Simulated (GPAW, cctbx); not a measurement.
## Ba3Zn: deformation density and structure factors from DFT

Question: by how much does bonding change the X-ray structure factors of Ba3Zn, how firmly does DFT give the change, and what does a routine refinement make of it?

The start was made by putting kin elements into a known structure type; the compound need not exist, or be stable, in this form. All numbers below are calculated.

**1. Relax the structure**

The density hangs on the geometry, so cell and atoms are relaxed first, with the symmetry held. The cutoff is set higher than for the density because stress converges slowly with plane waves.

Settings: GPAW 26.7.0, PBE, 570 eV, 4×4×4 k-points, Fermi–Dirac width 0.1 eV, BFGS to 0.03 eV/Å.

```text
cell
1.0
     5.591000000    0.000000000    0.000000000
     0.000000000    5.591000000    0.000000000
    -2.795500000   -2.795500000    5.527000000
Ba Zn
3 1
Direct
0.250000000 0.750000000 0.500000000
0.750000000 0.250000000 0.500000000
0.500000000 0.500000000 0.000000000
0.000000000 0.000000000 0.000000000
```

```console
$ OMP_NUM_THREADS=1 mpirun -n 4 gpaw python run.py > gpaw.log
```

```text
BFGS:    0       -6.323779        0.186468
BFGS:    1       -6.324999        0.181588
BFGS:    2       -6.345641        0.064401
BFGS:    3       -6.346020        0.049414
...
BFGS:    8       -6.358118        0.088298
BFGS:    9       -6.361680        0.037041
BFGS:   10       -6.362350        0.004268
cell  5.5375 5.5375 7.2438  112.47 112.47 90.00
volume 186.877 A^3, largest force 0.000 eV/A, largest stress 0.01 GPa
```

After 10 steps the volume has changed by +8.2 % and the energy by -0.039 eV; the largest stress left is 0.01 GPa. It took 3.5 min on 4 cores of Arm Neoverse V1 (shared host), peak memory 1.4 GiB.

Relaxed structure: I4/mmm (no. 139), a = 5.5375 Å, b = 5.5375 Å, c = 12.1886 Å, α = 90.00°, β = 90.00°, γ = 90.00°.

| atom | mult. | x | y | z |
| --- | --- | --- | --- | --- |
| Ba1 | 4 | 0 | 1/2 | 1/4 |
| Ba2 | 2 | 1/2 | 1/2 | 0 |
| Zn1 | 2 | 0 | 0 | 0 |

**2. The all-electron density**

X-rays see the whole electron density, so the PAW density is rebuilt with its core regions. Subtracting spherical free atoms from the same code cancels the cores and leaves the deformation density Δρ, the part due to bonding.

Settings: PBE, 450 eV, 5×5×5 k-points, Fermi–Dirac width 0.1 eV; primitive cell of 4 atoms.

```console
$ OMP_NUM_THREADS=1 mpirun -n 4 gpaw python run.py > gpaw.log
```

```text
|iter:   1|       0s |   -6.574308 | +0.80 |       |
|iter:   2|       1s |   -6.736766 | -1.48 | -1.27 |
|iter:   3|       3s |   -6.400723 | -1.62 | -1.33 |
...
|iter:  48|      55s |   -6.244717c| -6.50 | -4.50c|
|iter:  49|      56s |   -6.244721c| -6.66 | -4.38c|
|iter:  50|      57s |   -6.244719c| -7.72c| -4.23c|
```

```text
gpts.py:43: UserWarning: Initial realspace grid (28,28,36) inconsistent with symmetries.
gpts.py:43: UserWarning: Initial realspace grid (28,28,36) inconsistent with symmetries.
gpts.py:43: UserWarning: Initial realspace grid (28,28,36) inconsistent with symmetries.
gpts.py:43: UserWarning: Initial realspace grid (28,28,36) inconsistent with symmetries.
gpts.py:70: UserWarning: Using symmetrized grid: (36,36,36).
gpts.py:70: UserWarning: Using symmetrized grid: (36,36,36).
gpts.py:70: UserWarning: Using symmetrized grid: (36,36,36).
gpts.py:70: UserWarning: Using symmetrized grid: (36,36,36).
grid (72, 72, 72)  electrons 198.000  moved by bonding 0.574 e
deformation density beyond 0.5 A of the nuclei: max 0.030, min -0.042 e/A^3
atom        x       y       z   Voronoi charge  moment
Ba1    0.2500  0.7500  0.5000      0.005       0.00
Ba2    0.7500  0.2500  0.5000      0.005       0.00
Ba3    0.5000  0.5000  0.0000      0.006       0.00
Zn4    0.0000  0.0000  0.0000     -0.016       0.00
mean inner potential of superposed free atoms 14.610 V
total magnetic moment 0.000 muB
```

Deformation density in a plane through the shortest contact of the Ba atom at the origin, in 0.01 e/Å³ (clipped at ±99); x from -1.6 to 5.5 Å, y from 2.4 down to -2.4 Å:

```text
  1   0   0   0   0   0   1   1   1   1   0   0   0   0   0   1
  1   0   0  -1  -1   0   1   1   1   1   0  -1  -1   0   0   1
  1   0   0  -1  -1   0   1   1   1   1   0  -1  -1   0   0   1
  0   1   1   1   1   1   1   0   0   1   1   1   1   1   1   0
  0   1   2  -1   0   2   1   0   0   1   2   0  -1   2   1   0
  0   1  -2   .  -2   0   1  -1  -1   1   0  -2   .  -2   1   0
 -1   1  -3   .   .  -2   0  -1  -1   0  -2   .   .  -3   1  -1
  0   1  -2   .  -2   0   1  -1  -1   1   0  -2   .  -2   1   0
  0   1   2  -1   0   2   1   0   0   1   2   0  -1   2   1   0
  0   1   1   1   1   1   1   0   0   1   1   1   1   1   1   0
  1   0   0  -1  -1   0   1   1   1   1   0  -1  -1   0   0   1
  1   0   0  -1  -1   0   1   1   1   1   0  -1  -1   0   0   1
  1   0   0   0   0   0   1   1   1   1   0   0   0   0   0   1
```

Atoms in or within 0.15 Å of the plane: Ba (0.0, 0.0), Ba (3.9, 0.0) Å. Dots mark points within about 0.45 Å of a nucleus; large values next to them are atomic features.

Hardly any net charge crosses the Voronoi midplanes, which need not mean no transfer: free-atom tails already reach into the neighbours' cells. Along the shortest contact from the Ba atom at the map's origin, Ba–Ba at 3.92 Å, Δρ is -0.01 e/Å³ at the midpoint: little piles up between the atoms, as is usual in a metallic crystal, which this run finds. At the midpoints of other shortest contacts it is 0.00 (Ba–Zn, 3.92 Å) e/Å³. Point values carry grid noise of about 0.01 e/Å³. The run needed 50 iterations, 63 s.

**3. From the density to structure factors**

The Fourier components of Δρ, added to those of the free atoms, give the static X-ray structure factors; the Mott–Bethe relation turns them into the Fourier components V of the potential that fast electrons feel.

```text
static structure factors of the conventional cell: F in electrons, V (Mott-Bethe) in volts
   h  k  l      d  |F| table  |F| free   |F| DFT   change   |V| free  |V| DFT  change %
   0  0  2  6.0943    47.564    47.712    48.082    0.370     1.953    1.784     -8.6
   1  0  1  5.0416    46.414    46.535    46.695    0.160     1.704    1.654     -2.9
   1  1  0  3.9156    44.709    44.763    44.605   -0.158     1.361    1.390      2.2
   1  1  2  3.2943   338.471   338.518   338.211   -0.308     7.650    7.691      0.5
   1  0  3  3.2757    43.309    43.350    43.482    0.132     1.138    1.121     -1.5
   0  0  4  3.0471   332.748   332.729   332.638   -0.090     7.205    7.215      0.1
   2  0  0  2.7687   325.074   325.009   325.075    0.067     6.674    6.668     -0.1
   2  0  2  2.5208    40.712    40.879    41.167    0.288     0.867    0.844     -2.6
   2  1  1  2.4269    40.276    40.473    40.731    0.258     0.833    0.814     -2.2
   1  1  4  2.4048    40.169    40.373    40.604    0.230     0.825    0.808     -2.0
   1  0  5  2.2311    39.271    39.532    39.714    0.182     0.761    0.750     -1.5
   2  1  3  2.1146    38.610    38.908    38.954    0.046     0.718    0.715     -0.4
   2  0  4  2.0492   296.258   296.198   295.949   -0.249     5.139    5.152      0.2
   0  0  6  2.0314    38.112    38.431    38.372   -0.059     0.687    0.690      0.4
```

The largest X-ray change is +0.37 e on 002, 0.8 % of |F|. For electrons V goes as (Z − F)/g², so a change of F counts against Z − F, which is small at low angle and wherever the atoms' terms cancel: |V| of 002 moves by -8.6 % (1.95 to 1.78 V) against +0.8 % in |F|. The last three rows still change by up to 0.25 e; the table stops while the angles are still low. The tabulated Hartree–Fock atoms differ from the free DFT atoms by up to 0.32 e, so the choice of reference atom matters too.

**4. How cheap can the run be?**

Cutoff and k-mesh: one is changed at a time, to find what the result needs.

```csv
run,ΔF 002 (e),ΔF 112 (e),ΔF 202 (e),q(Zn) (e),moved (e),time
450 eV 5×5×5,+0.370,-0.308,+0.288,-0.016,0.574,63 s
250 eV 5×5×5,+0.372,-0.315,+0.299,-0.019,0.609,35 s
350 eV 5×5×5,+0.371,-0.309,+0.290,-0.017,0.571,32 s
750 eV 5×5×5,+0.366,-0.311,+0.293,-0.018,0.582,82 s
450 eV 2×2×2,+0.347,-0.200,+0.293,-0.015,0.584,11 s
450 eV 3×3×3,+0.300,-0.301,+0.309,-0.032,0.575,11 s
```

Within 0.01 e of the base on all three: 350 eV 5×5×5 and 750 eV 5×5×5; the cheapest takes 0.50 of the base's time. The largest error, 0.108 e, comes with 450 eV 2×2×2. Times are from shared hosts.

**5. What a spherical-atom refinement makes of it**

Routine crystallography fits spherical atoms. To see the bias, intensities are simulated from tabulated atoms plus the DFT change ΔF, so that bonding alone can misfit (12274 reflections of the full sphere, merged to the counts below, to 0.4 Å, 1.5 % proportional noise plus counting noise, assumed isotropic U as listed, Δρ smeared by the mean U) and refined with cctbx over different ranges.

| range | data | R1 | GooF | U Ba1 (true 0.0024) | U Ba2 (true 0.0024) | U Zn1 (true 0.0031) | largest shift (Å) | Δρ max, min (e/Å³) |
| --- | --- | --- | --- | --- | --- | --- | --- | --- |
| all data | 935 | 0.0041 | 0.93 | 0.0024 | 0.0024 | 0.0031 | 0.0000 | 0.33, -0.35 |
| low resolution, d > 0.84 | 125 | 0.0035 | 0.97 | 0.0023 | 0.0024 | 0.0030 | 0.0000 | 0.12, -0.17 |
| high order, d < 0.75 | 768 | 0.0043 | 0.93 | 0.0024 | 0.0024 | 0.0031 | 0.0000 | 0.30, -0.38 |
| occupancies free, d > 0.7 | 198 | 0.0035 | 0.92 | 0.0024 | 0.0024 | 0.0031 | 0.0000 | 0.14, -0.22 |

With all data GooF is 0.93, so at this noise the bonding hardly shows; the top residual peak lies 1.33 Å from Zn and 3.01 Å from Ba. No U is off by more than 3 s.u. at low resolution. Symmetry fixes every coordinate, so the shifts are zero by construction. With Ba1 held at 1 and the scale free, the other occupancies refine to Ba2 0.999(0.001) and Zn1 1.000(0.001), within three s.u. of full.

**6. Answer**

Bonding moves 0.57 e in the primitive cell of Ba3Zn and changes the structure factors of the conventional cell in the table above by at most 0.37 e (002, 0.8 %). The shortest bond, Ba–Ba, has Δρ = -0.01 e/Å³ at its midpoint, with no localised bond charge. Within 0.01 e of the base on all three: 350 eV 5×5×5 and 750 eV 5×5×5; the cheapest takes 0.50 of the base's time. The largest error, 0.108 e, comes with 450 eV 2×2×2. With all data GooF is 0.93, so at this noise the bonding hardly shows. Limits: static density, frozen cores, no spin–orbit coupling.

[Outputs are excerpts: Python notices, other lines and further rows are left out; steps that failed or that the build refused (PBEsol, TPSS) are not shown.]

[Logs are printed without paths, hosts, clocks, repeated set-up lines and the standing remarks that a program may print on its own settings, such as how far it seeks lower states.]
